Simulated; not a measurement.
# Pb on Ta(110), ontop start, 2x2 cell: photoemission fingerprints

Aim: how the adsorbate changes the work function, the valence spectrum and the core levels in Pb on Ta(110), ontop start, 2x2 cell.

Method: DFT, PBE, plane-wave PAW, default files, scalar-relativistic.

### 1. Set-up

The cell holds 4 atoms: 4 Ta. Cell: a = 3.310 Å, b = 2.867 Å, c = 22.022 Å, α = 90.0°, β = 90.0°, γ = 54.7°. It derives from Ta. Vacuum lies along c.

### 2. The clean face

The clean face is the reference for what the added atoms change.

input.yaml

```yaml
crystal:
  lattice:
    - [3.31, 0.0, 0.0]
    - [1.655, 2.3405234457, 0.0]
    - [0.0, 0.0, 22.0215703372]
  atoms:
    - { symbol: Ta, position: [0.0, 0.0, 0.659424833] }
    - { symbol: Ta, position: [0.5, 0.0, 0.553141611] }
    - { symbol: Ta, position: [0.0, 0.0, 0.446858389] }
    - { symbol: Ta, position: [0.5, 0.0, 0.340575167] }
kpoints:
  mp_grid: { grid: [16, 16, 1] }
scf:
  occupations: { method: fermi_dirac, width: 0.05 }
  n_extra_bands: 12
hamiltonian:
  xc: pbe
  pseudopotentials: { kind: paw }
output:
  forces: true
  write_potential: true
  volumetric_format: []
  dos:
    projected: true
    de: 0.05
    e_range: [-30, 12]
    method: { smearing: { sigma: 0.1, scheme: gaussian } }
efield:
  axis: 3
  dipole_correction: true
relax:
  f_tol: 0.03
  max_steps: 50
  constraints: [{ sites: [2, 3] }]
```

On the command line:

```sh
> dft run input.yaml --threads 8 --pin off --max-ram 20480MiB --backend cpu --events-out ev --progress --plain --runs-dir out
```

Numbers of over 12 decimals in the logs are rounded to 6 here.

Log:

```text
scf.n_extra_bands = 12 over 26 filled bands (N_el = 52.0): the run solves 38 bands
Engine: dft, aarch64-unknown-linux-gnu
Pseudopotentials: kind: paw
Pseudopotential: Ta, paw, valence charge 13, recommended cutoff 420 eV (normal), Ta.paw
Functional definition: PBE
  parameter kappa = 0.804
  parameter beta = 0.066725
  exchange = pbe_x(kappa = kappa, mu = beta*pi^2/3)
  correlation = pbe_c(beta = beta)
Crystal: 4 atoms, lattice volume = 170.604 Å³
Basis set: ecut = 420 eV, 3347 PW (Γ), exchange–correlation on 48×40×300 points (8 copies of the dense FFT grid, shifted against one another)
Bands: 38, of which v1, the nominal top of the filled ones, is band 26 counted from 1 (25 counted from 0)
Symmetry: 4 space group operations
k-points: 73 of 256
Non-local potential: Ta, projectors of the file, l = 0: 3, l = 1: 2, l = 2: 2, l = 3: 1
PAW form: soft (Blöchl's): semilocal exchange-correlation on the pseudo side does not see the compensation charge
PAW one-centre angular grid: Ta, 590 points (default); XC on 64 Gauss nodes
Initial density: superposition of atomic densities (neutral atoms: chi_scale 0, normalization atom), corrected by the library's trained network
Initial wavefunctions: pseudopotential atomic-orbital guess
Functional: x = pbe(κ = 0.804, μ = 0.219515), c = pbe(β = 0.066725)
SCF iter   1: F=—  HF=-39726.741260 eV  |F-HF|=—  |Δ(HF+E_count)|=         —  Δρ=5.89e-3  dr2=1.22e0  ethr=1.77e-3  p=0.000 e·Å  D=1.55e-13 V/Å  ΔV_dip=-0.00 eV  dr2_dipole=2.81e-6  V_vac-E_F(+/−)=5.02/5.02 eV  ⟨swp⟩=6.7  Hψ=12199  notcnv=0  defer=47
efield: sawtooth ramp at fractional position 0.9500 (placed from the atoms, in the widest stretch of the axis that holds none; the zero of the levels goes with the place), width 0.1000; the density the first Hamiltonian is built on has a dipole p = 0.000 e·Å; the dipole correction subtracts the counter field D = 1.55e-13 V/Å, which shifts the + side's vacuum level by -0.00 eV against the − side's; the planar-averaged density in the ramp window peaks in size at 4.4e-5 e/Å³
preconditioner: auto → LDOS  [metal: Δε(μ)=0.021 eV  Ē_g=5.208 eV  σ=0.050 eV  W_gap=0.10  n_scr=14 (ndim 8)  ℏωp=12.7 eV  f_vac=0.489  D(μ)=5.66/eV (n_scr^D=36)  β→1.0]
SCF iter   2: F=—  HF=-39726.702351 eV  |F-HF|=—  |Δ(HF+E_count)|=   3.89e-2  Δρ=1.70e-3  dr2=9.06e-3  ethr=1.77e-3  p=0.000 e·Å  D=5.84e-6 V/Å  ΔV_dip=-0.00 eV  dr2_dipole=1.32e-6  V_vac-E_F(+/−)=4.85/4.85 eV  ⟨swp⟩=1.0  Hψ=3362  notcnv=0  defer=119
SCF iter   3: F=—  HF=-39726.702121 eV  |F-HF|=—  |Δ(HF+E_count)|=   2.30e-4  Δρ=5.26e-4  dr2=2.55e-3  ethr=1.74e-5  p=-0.000 e·Å  D=-3.84e-7 V/Å  ΔV_dip=0.00 eV  dr2_dipole=7.77e-8  V_vac-E_F(+/−)=4.87/4.87 eV  ⟨swp⟩=2.9  Hψ=5469  notcnv=0  defer=279
SCF iter   4: F=—  HF=-39726.702024 eV  |F-HF|=—  |Δ(HF+E_count)|=   9.71e-5  Δρ=1.36e-4  dr2=1.07e-4  ethr=4.90e-6  p=0.000 e·Å  D=2.06e-6 V/Å  ΔV_dip=-0.00 eV  dr2_dipole=4.62e-12  V_vac-E_F(+/−)=4.86/4.86 eV  ⟨swp⟩=2.4  Hψ=3582  notcnv=0  defer=279
iter 5 did not close the SCF: its close was put off for the readings that it lacked (scf_convergence_deferred on its scf_iter line)
SCF iter   5: F=-39726.702034 eV  HF=-39726.702033 eV  |F-HF|=8.39e-7  |Δ(HF+E_count)|=   8.87e-6  Δρ=3.38e-5  dr2=3.20e-6  ethr=2.06e-7  p=0.000 e·Å  D=1.15e-6 V/Å  ΔV_dip=-0.00 eV  dr2_dipole=4.31e-11  V_vac-E_F(+/−)=4.85/4.85 eV  ⟨swp⟩=2.2  Hψ=3361  notcnv=0  defer=279
SCF iter   6: F=-39726.702035 eV  HF=-39726.702035 eV  |F-HF|=1.40e-7  |Δ(HF+E_count)|=   2.24e-6  Δρ=1.28e-5  dr2=6.57e-7  ethr=6.16e-9  p=0.000 e·Å  D=6.26e-7 V/Å  ΔV_dip=-0.00 eV  dr2_dipole=1.75e-11  V_vac-E_F(+/−)=4.85/4.85 eV  ⟨swp⟩=15.2  Hψ=24250  notcnv=0
SCF 1 converged in 6 iterations: F = -39726.702035 eV  dr2 = 6.57e-7
  greatest PAW one-centre occupation: 0.999 electrons in one spin orbital (limit 2), on the Ta atom at site 3 (counted from 0), in its partial waves of l = 0
relax step   1: F+E_penalty+E_count = -39726.70203505 eV  Δ(F+E_penalty+E_count) = +0.000e0 eV  max|allowed force component| = 4.476e-1 eV/Å  Δτ_max = 0.0000 Å  (6 SCF iters, dr2 threshold 2.25e-5 eV, accepted)
Initial density: handed on by an earlier stage of this run
Initial wavefunctions: those handed on with the density
iter 1 solved again at ethr=2.35e-3 eV; its pass at ethr=3.10e-3 eV (dr2=1.22e0 eV) is discarded
SCF iter   1: F=—  HF=-39726.781907 eV  |F-HF|=—  |Δ(HF+E_count)|=         —  Δρ=1.08e-2  dr2=1.17e0  ethr=2.35e-3  p=0.000 e·Å  D=4.40e-7 V/Å  ΔV_dip=-0.00 eV  dr2_dipole=4.43e-3  V_vac-E_F(+/−)=4.89/4.89 eV  ⟨swp⟩=1.0  Hψ=10552  notcnv=0  defer=236
efield: sawtooth ramp at fractional position 0.9500 (handed on by an earlier solve), width 0.1000; the density the first Hamiltonian is built on has a dipole p = 0.000 e·Å; the dipole correction subtracts the counter field D = 4.40e-7 V/Å, which shifts the + side's vacuum level by -0.00 eV against the − side's; the planar-averaged density in the ramp window peaks in size at 1.8e-5 e/Å³
preconditioner: auto → LDOS  [metal: Δε(μ)=0.003 eV  Ē_g=5.351 eV  σ=0.050 eV  W_gap=0.02  n_scr=14 (ndim 8)  ℏωp=12.7 eV  f_vac=0.497  D(μ)=5.15/eV (n_scr^D=20)  β→1.0]
SCF iter   2: F=—  HF=-39726.719536 eV  |F-HF|=—  |Δ(HF+E_count)|=   6.24e-2  Δρ=6.41e-3  dr2=3.17e-1  ethr=2.25e-3  p=0.015 e·Å  D=1.55e-2 V/Å  ΔV_dip=-0.34 eV  dr2_dipole=1.94e-3  V_vac-E_F(+/−)=4.50/4.84 eV  ⟨swp⟩=2.9  Hψ=4149  notcnv=0  defer=236
SCF iter   3: F=—  HF=-39726.683835 eV  |F-HF|=—  |Δ(HF+E_count)|=   3.57e-2  Δρ=1.89e-3  dr2=2.57e-2  ethr=6.10e-4  p=0.007 e·Å  D=6.93e-3 V/Å  ΔV_dip=-0.15 eV  dr2_dipole=1.18e-3  V_vac-E_F(+/−)=4.71/4.86 eV  ⟨swp⟩=3.2  Hψ=5026  notcnv=0  defer=265
SCF iter   4: F=—  HF=-39726.680059 eV  |F-HF|=—  |Δ(HF+E_count)|=   3.78e-3  Δρ=4.25e-4  dr2=6.83e-4  ethr=4.94e-5  p=0.007 e·Å  D=7.51e-3 V/Å  ΔV_dip=-0.17 eV  dr2_dipole=3.01e-5  V_vac-E_F(+/−)=4.70/4.86 eV  ⟨swp⟩=2.7  Hψ=4707  notcnv=0  defer=268
SCF iter   5: F=—  HF=-39726.680083 eV  |F-HF|=—  |Δ(HF+E_count)|=   2.44e-5  Δρ=1.24e-4  dr2=8.34e-5  ethr=1.31e-6  p=0.007 e·Å  D=7.48e-3 V/Å  ΔV_dip=-0.16 eV  dr2_dipole=1.08e-5  V_vac-E_F(+/−)=4.70/4.86 eV  ⟨swp⟩=2.2  Hψ=3340  notcnv=0  defer=268
SCF iter   6: F=—  HF=-39726.680099 eV  |F-HF|=—  |Δ(HF+E_count)|=   1.58e-5  Δρ=3.85e-5  dr2=1.88e-5  ethr=2.41e-8  p=0.007 e·Å  D=7.30e-3 V/Å  ΔV_dip=-0.16 eV  dr2_dipole=6.77e-6  V_vac-E_F(+/−)=4.70/4.86 eV  ⟨swp⟩=19.3  Hψ=25526  notcnv=0
SCF iter   7: F=-39726.680101 eV  HF=-39726.680102 eV  |F-HF|=9.11e-7  |Δ(HF+E_count)|=   2.76e-6  Δρ=1.30e-5  dr2=1.50e-6  ethr=2.41e-8  p=0.007 e·Å  D=7.23e-3 V/Å  ΔV_dip=-0.16 eV  dr2_dipole=4.41e-8  V_vac-E_F(+/−)=4.70/4.86 eV  ⟨swp⟩=12.6  Hψ=20716  notcnv=0
SCF 2 converged in 7 iterations: F = -39726.680101 eV  dr2 = 1.50e-6
  greatest PAW one-centre occupation: 1.000 electrons in one spin orbital (limit 2), on the Ta atom at site 0 (counted from 0), in its partial waves of l = 0
relax step   2: F+E_penalty+E_count = -39726.68010082 eV  Δ(F+E_penalty+E_count) = +2.193e-2 eV  max|allowed force component| = 8.236e-1 eV/Å  Δτ_max = 0.1931 Å  (7 SCF iters, dr2 threshold 1.25e-5 eV, rejected (line search))
iter 1 solved again at ethr=7.51e-4 eV; its pass at ethr=3.10e-3 eV (dr2=3.90e-1 eV) is discarded
SCF iter   1: F=—  HF=-39726.755646 eV  |F-HF|=—  |Δ(HF+E_count)|=         —  Δρ=5.79e-3  dr2=3.75e-1  ethr=7.51e-4  p=0.007 e·Å  D=7.23e-3 V/Å  ΔV_dip=-0.16 eV  dr2_dipole=4.91e-4  V_vac-E_F(+/−)=4.68/4.84 eV  ⟨swp⟩=1.2  Hψ=9241  notcnv=0  defer=265
efield: sawtooth ramp at fractional position 0.9500 (handed on by an earlier solve), width 0.1000; the density the first Hamiltonian is built on has a dipole p = 0.007 e·Å; the dipole correction subtracts the counter field D = 7.23e-3 V/Å, which shifts the + side's vacuum level by -0.16 eV against the − side's; the planar-averaged density in the ramp window peaks in size at 9.4e-6 e/Å³
preconditioner: auto → LDOS  [metal: Δε(μ)=0.025 eV  Ē_g=5.245 eV  σ=0.050 eV  W_gap=0.12  n_scr=14 (ndim 8)  ℏωp=12.7 eV  f_vac=0.493  D(μ)=5.25/eV (n_scr^D=28)  β→1.0]
SCF iter   2: F=—  HF=-39726.734565 eV  |F-HF|=—  |Δ(HF+E_count)|=   2.11e-2  Δρ=3.31e-3  dr2=7.10e-2  ethr=7.21e-4  p=-0.003 e·Å  D=-2.66e-3 V/Å  ΔV_dip=0.06 eV  dr2_dipole=9.61e-3  V_vac-E_F(+/−)=4.92/4.86 eV  ⟨swp⟩=2.8  Hψ=3966  notcnv=0  defer=266
SCF iter   3: F=—  HF=-39726.725568 eV  |F-HF|=—  |Δ(HF+E_count)|=   9.00e-3  Δρ=1.04e-3  dr2=8.95e-3  ethr=1.37e-4  p=0.003 e·Å  D=3.09e-3 V/Å  ΔV_dip=-0.07 eV  dr2_dipole=6.76e-4  V_vac-E_F(+/−)=4.79/4.86 eV  ⟨swp⟩=2.5  Hψ=4672  notcnv=0  defer=270
SCF iter   4: F=—  HF=-39726.724443 eV  |F-HF|=—  |Δ(HF+E_count)|=   1.12e-3  Δρ=2.44e-4  dr2=4.43e-4  ethr=1.72e-5  p=0.003 e·Å  D=2.69e-3 V/Å  ΔV_dip=-0.06 eV  dr2_dipole=9.94e-5  V_vac-E_F(+/−)=4.80/4.86 eV  ⟨swp⟩=2.1  Hψ=3340  notcnv=0  defer=270
SCF iter   5: F=—  HF=-39726.724440 eV  |F-HF|=—  |Δ(HF+E_count)|=   2.94e-6  Δρ=8.28e-5  dr2=4.48e-5  ethr=8.52e-7  p=0.003 e·Å  D=2.77e-3 V/Å  ΔV_dip=-0.06 eV  dr2_dipole=2.73e-6  V_vac-E_F(+/−)=4.80/4.86 eV  ⟨swp⟩=2.0  Hψ=3333  notcnv=0  defer=270
SCF iter   6: F=—  HF=-39726.724334 eV  |F-HF|=—  |Δ(HF+E_count)|=   1.07e-4  Δρ=1.98e-5  dr2=1.98e-6  ethr=8.62e-8  p=0.003 e·Å  D=2.92e-3 V/Å  ΔV_dip=-0.06 eV  dr2_dipole=5.16e-7  V_vac-E_F(+/−)=4.80/4.86 eV  ⟨swp⟩=2.0  Hψ=3535  notcnv=0  defer=270
SCF iter   7: F=—  HF=-39726.724334 eV  |F-HF|=—  |Δ(HF+E_count)|=   3.79e-7  Δρ=5.95e-6  dr2=1.71e-7  ethr=3.81e-9  p=0.003 e·Å  D=2.96e-3 V/Å  ΔV_dip=-0.07 eV  dr2_dipole=7.07e-9  V_vac-E_F(+/−)=4.80/4.86 eV  ⟨swp⟩=2.5  Hψ=4384  notcnv=0  defer=270
SCF iter   8: F=-39726.724334 eV  HF=-39726.724334 eV  |F-HF|=2.26e-9  |Δ(HF+E_count)|=   8.52e-8  Δρ=1.67e-6  dr2=1.80e-8  ethr=1.92e-10  p=0.003 e·Å  D=3.00e-3 V/Å  ΔV_dip=-0.07 eV  dr2_dipole=1.92e-11  V_vac-E_F(+/−)=4.79/4.86 eV  ⟨swp⟩=16.5  Hψ=21439  notcnv=0
SCF 3 converged in 8 iterations: F = -39726.724334 eV  dr2 = 1.80e-8
relax step   3: F+E_penalty+E_count = -39726.72433416 eV  Δ(F+E_penalty+E_count) = -2.230e-2 eV  max|allowed force component| = 2.027e-2 eV/Å  Δτ_max = 0.0955 Å  (8 SCF iters, accepted)
NSCF: frozen V_eff on 73 k-points
the band table was solved once a step of the walk had ended and its energy, with any forces and stress, was formed, with the checks that follow a solve (13878 applications of the Hamiltonian). They found nothing against the state; the energy, forces and stress were not computed again (output.eigenvalues in the input reference)
WARN: The output density's exchange-correlation potential varies sharply where the density is thin. Do not read a vacuum level from v_tot or v_xc, or from such a field of the output density. On a cell that repeats whose density bears no net charge and no dipole along the vacuum's axis use v_es (v_loc + v_h of the components); under efield.dipole_correction with no amplitude use v_es + v_field, which holds any externa [...]
SCF converged after 8 iterations
Free energy (F): -39726.724334 eV
Harris-Foulkes:  -39726.724334 eV  (|F-HF|=2.26e-9)
Internal energy: -39726.681452 eV  (E = F + TS)
E sigma→0 (E₀):  -39726.702893 eV
Entropy (-TS):   -0.042882 eV (-10.721 meV/atom)
Fermi energy:    5.290179 eV
Dipole field:    D = 0.002992 V/Å  (p = 0.002821 e·Å, saw-weighted, corrected)
Work function:   Φ+ = 4.7948 eV   Φ− = 4.8607 eV
Levels:          The Fermi level and band energies are counted from a zero that moves with the ramp; work functions are not
--- Per-component energies (eV) ---
  E_band       = -1113.534407
  E_kinetic    = 1457.861146
  E_local      = -42247.429458  (includes V_loc(G=0)·N_el)
  E_nonlocal   = 59.619798
  E_hartree    = 20439.310104
  E_xc         = -870.177074
  E_vxc        = -811.295176  (∫ρ·V_xc dr)
  E_paw        = -33585.911834  (= ΣΔE_a)
  E_vpaw       = -450.894263  (= ΣTr[D̂ρ^β])
  E_aug_tail   = 0.000572  (compensation charges beyond the density's cutoff)
  E_efield     = 0.000004  (sawtooth field / dipole correction)
  E_vefield    = 0.003661  (∫n·V_field dr)
  E_ewald      = 15020.045289
  E_smearing   = -0.042882  (= −TS)
  E_closure    = -0.000000  (closes the sum)
  Σ components = -39726.724334   (vs F -39726.724334, Δ=0.00e0)
--- Forces (eV/Å), atoms counted from 1 ---
  atom   1  Ta     0.00000000     0.00000000     0.02027361
  atom   2  Ta     0.00000000    -0.00000000    -0.01148236
  atom   3  Ta     0.00000000    -0.00000000    -0.46748641
  atom   4  Ta     0.00000000     0.00000000     0.45872240
  max |Σ_I F_I| component: 2.72e-5 eV/Å
--- Band table (eV; the first three rows and the last of 73) ---
  k-point 0: bands = [... 22 lower, 4.7882, 5.0032, 5.1144, 5.6802, 5.7221, 5.8677, 6.3114, 6.5660, ... 8 higher]
  k-point 1: bands = [... 22 lower, 4.7965, 5.1463, 5.1564, 5.6066, 5.8198, 5.8825, 6.2195, 6.2712, ... 8 higher]
  k-point 2: bands = [... 22 lower, 4.8581, 5.0399, 5.3916, 5.5289, 5.6027, 5.9124, 6.0532, 6.3325, ... 8 higher]
  k-point 72: bands = [... 22 lower, 4.0229, 4.4821, 4.5083, 4.6812, 5.4757, 5.5239, 5.7528, 7.5447, ... 8 higher]
--- Relaxed structure (3 steps of the walk, 2 accepted, 0 SCFs on fresh bases) ---
  F+E_penalty+E_count = -39726.72433416 eV   max|allowed force component| = 2.027e-2 eV/Å
  atoms:
    - { symbol: Ta, position: [1.1327939263037933e-18, -2.2655878526075866e-18, 0.655087] }
    - { symbol: Ta, position: [0.5, 0, 0.553215] }
    - { symbol: Ta, position: [0.0, 0.0, 0.446858389] }
    - { symbol: Ta, position: [0.5, 0.0, 0.340575167] }
```

Wall time 16 s (8 threads of Arm Neoverse V1, shared host); peak memory 0.86 GiB; 2.1 min of CPU time.

Step by step:

| step | energy less that of the first step (eV) | largest force component (eV/Å) |
| --- | --- | --- |
| 1 | 0.0000 | 0.4476 |
| 2 | 0.0219 | 0.8236 |
| 3 | -0.0223 | 0.0203 |

Relaxation step 2 was tried and not accepted.

The run keeps the 4 symmetry operations that it works with, so distortions that break them were not tested.

The atoms that moved most (Å):

| atom | dx | dy | dz | length |
| --- | --- | --- | --- | --- |
| Ta1 | 0.000 | 0.000 | -0.096 | 0.096 |

Final coordinates:

```xyz
4
Lattice="3.3100 0.0000 0.0000 1.6550 2.3405 0.0000 0.0000 0.0000 22.0216" Properties=species:S:1:pos:R:3
Ta    0.0000    0.0000   14.4260
Ta    1.6550    0.0000   12.1827
Ta    0.0000    0.0000    9.8405
Ta    1.6550    0.0000    7.5000
```

This step gave:

```
free energy                                    : -39726.7243 eV
energy at zero smearing                        : -39726.7029 eV
smearing term TS                               : 0.04288 eV
Fermi energy                                   : 5.290 eV
symmetry operations                            : 4
zero of energy                                 : Fermi level
share of occupied states in no projected shell : 0.018 of the occupied states in the window
DOS at the Fermi level                         : 5.109 states/eV/cell
work function, upper face                      : 4.795 eV
work function, lower face                      : 4.861 eV
```

The DOS has structure finer than the step of the table below, so its rows give means over 0.5 eV, whole bins alone (the curve runs from -9.18 to 3.83 eV). Peaks (eV: height): total -2.88: 4.94, -1.48: 7.95, -0.28: 7.33, 2.62: 4.95; Ta 5d -2.88: 4.14, -1.48: 7.65, -0.28: 6.18, 2.62: 4.46; Ta 6s -4.88: 0.797, -4.17: 1.16, -3.67: 1.05, -0.17: 0.751; Ta 6p* -0.17: 0.434, 1.23: 0.423, 2.12: 0.271, 2.73: 0.272.

* holds the states left over by the projection beside any projected weight of its own. Table of DOS by E, zero at the Fermi level; means over each step; values in states/eV/cell:

| E (eV) | total | Ta 5d | Ta 6s | Ta 6p* |
| --- | --- | --- | --- | --- |
| -8.0 | 4.1e-5 | 0 | 4.1e-5 | 0 |
| -7.5 | 0.0967 | 4.2e-4 | 0.0952 | 0.00107 |
| -7.0 | 0.215 | 0.00210 | 0.209 | 0.00385 |
| -6.5 | 0.290 | 0.00927 | 0.273 | 0.00733 |
| -6.0 | 0.478 | 0.0303 | 0.434 | 0.0137 |
| -5.5 | 0.525 | 0.0515 | 0.456 | 0.0175 |
| -5.0 | 0.811 | 0.158 | 0.626 | 0.0267 |
| -4.5 | 1.21 | 0.436 | 0.738 | 0.0341 |
| -4.0 | 2.34 | 1.38 | 0.906 | 0.0478 |
| -3.5 | 3.00 | 2.09 | 0.848 | 0.0623 |
| -3.0 | 4.10 | 3.33 | 0.677 | 0.0865 |
| -2.5 | 2.88 | 2.51 | 0.304 | 0.0679 |
| -2.0 | 1.85 | 1.71 | 0.0906 | 0.0454 |
| -1.5 | 5.99 | 5.73 | 0.123 | 0.136 |
| -1.0 | 6.52 | 6.03 | 0.284 | 0.205 |
| -0.5 | 6.51 | 5.62 | 0.595 | 0.298 |
| 0.0 | 5.61 | 4.72 | 0.538 | 0.352 |
| 0.5 | 3.43 | 2.78 | 0.302 | 0.347 |
| 1.0 | 2.68 | 2.12 | 0.191 | 0.378 |
| 1.5 | 2.73 | 2.35 | 0.169 | 0.208 |
| 2.0 | 3.21 | 2.83 | 0.174 | 0.213 |
| 2.5 | 3.96 | 3.53 | 0.195 | 0.236 |
| 3.0 | 4.38 | 3.98 | 0.166 | 0.231 |
| 3.5 | 4.66 | 4.32 | 0.124 | 0.214 |

This run's widths, added to any smearing of the DOS itself: Gaussian 0.1 eV, Lorentzian 0.05 eV. Intensity against binding energy, zero at the Fermi level; values in % of the maximum within 13 eV:

```csv
binding energy (eV),21.2 eV,40.8 eV,1486.7 eV,5414.7 eV
-1.0,0.445,0.457,0.452,0.467
-0.5,1.04,1.07,1.05,1.09
0.0,32.9,33.8,33.6,35.1
0.5,73.9,77.0,74.7,77.2
1.0,81.5,83.2,81.8,82.7
1.5,89.5,89.9,89.3,89.2
2.0,23.4,24.1,23.3,23.5
2.5,35.0,35.3,35.8,37.1
3.0,47.4,47.9,49.1,52.1
3.5,27.8,28.4,29.9,33.6
4.0,22.1,22.0,24.6,28.8
4.5,6.37,6.49,8.69,12.5
5.0,2.67,2.77,4.72,8.06
5.5,0.935,0.975,2.35,4.63
6.0,0.543,0.586,1.80,3.82
6.5,0.252,0.279,1.18,2.68
7.0,0.127,0.148,0.926,2.21
7.5,0.0720,0.0798,0.352,0.799
8.0,0.0520,0.0531,0.0652,0.0866
8.5,0.0433,0.0442,0.0503,0.0618
9.0,0.0368,0.0375,0.0415,0.0494
```

Maxima picked by a test of local sharpness, so broad peaks and shoulders can be missing; peaks within 0.45 eV of a curve's cut are left out. Valence peaks, by row:

| photon energy (eV) | binding energy (eV) | height (% of the maximum within 13 eV) | main shell | its share (%) |
| --- | --- | --- | --- | --- |
| 21.2 | 4 | 22.95 | Ta 5d | 99.67 |
| 21.2 | 3.3 | 39.1 | Ta 5d | 99.72 |
| 21.2 | 2.9 | 52.84 | Ta 5d | 99.75 |
| 21.2 | 2.4 | 36.48 | Ta 5d | 99.73 |
| 21.2 | 2.15 | 28.06 | Ta 5d | 99.76 |
| 21.2 | 1.4 | 100 | Ta 5d | 99.78 |
| 21.2 | 0.65 | 79.02 | Ta 5d | 99.6 |
| 21.2 | 0.3 | 81.21 | Ta 5d | 99.41 |
| 40.8 | 4 | 22.88 | Ta 5d | 99.49 |
| 40.8 | 3.3 | 39.95 | Ta 5d | 99.69 |
| 40.8 | 2.9 | 52.99 | Ta 5d | 99.77 |
| 40.8 | 2.4 | 36.84 | Ta 5d | 99.82 |
| 40.8 | 2.15 | 28.58 | Ta 5d | 99.85 |
| 40.8 | 1.4 | 100 | Ta 5d | 99.89 |
| 40.8 | 0.65 | 82.52 | Ta 5d | 99.77 |
| 40.8 | 0.3 | 83.45 | Ta 5d | 99.66 |
| 1487 | 4.85 | 5.634 | Ta 5d | 59.01 |
| 1487 | 4.05 | 25.77 | Ta 5d | 87.53 |
| 1487 | 3.3 | 41.04 | Ta 5d | 93.62 |
| 1487 | 2.9 | 54.5 | Ta 5d | 95.96 |
| 1487 | 2.4 | 37.14 | Ta 5d | 97.57 |
| 1487 | 1.4 | 100 | Ta 5d | 99.37 |
| 1487 | 0.65 | 79.56 | Ta 5d | 97.68 |
| 1487 | 0.3 | 82.69 | Ta 5d | 96.83 |
| 5415 | 5.85 | 5.135 | Ta 6s | 84.97 |
| 5415 | 4.9 | 9.273 | Ta 6s | 64.82 |
| 5415 | 4.05 | 30.54 | Ta 5d | 72.9 |
| 5415 | 3.65 | 32.01 | Ta 5d | 75.39 |
| 5415 | 3.3 | 44.58 | Ta 5d | 84.91 |
| 5415 | 2.9 | 57.36 | Ta 5d | 90.12 |
| 5415 | 2.45 | 38.36 | Ta 5d | 93.36 |
| 5415 | 1.4 | 100 | Ta 5d | 98.44 |
| 5415 | 0.65 | 81.51 | Ta 5d | 94.27 |
| 5415 | 0.3 | 85.95 | Ta 5d | 92.27 |

[end of part 1 of 5]

[Logs are printed without paths, hosts, clocks, repeated set-up lines and the standing remarks that a program may print on its own settings, such as how far it seeks lower states.]

[Hosts, paths, dates, database ids (printed as entryN), source tags and the programs' standing remarks are cut or masked in the printed files.]

[Maps of the electrostatic potential energy from the program leave out the sawtooth potential of an applied field or a dipole correction, so their vacuum need not be flat; work functions include it.]
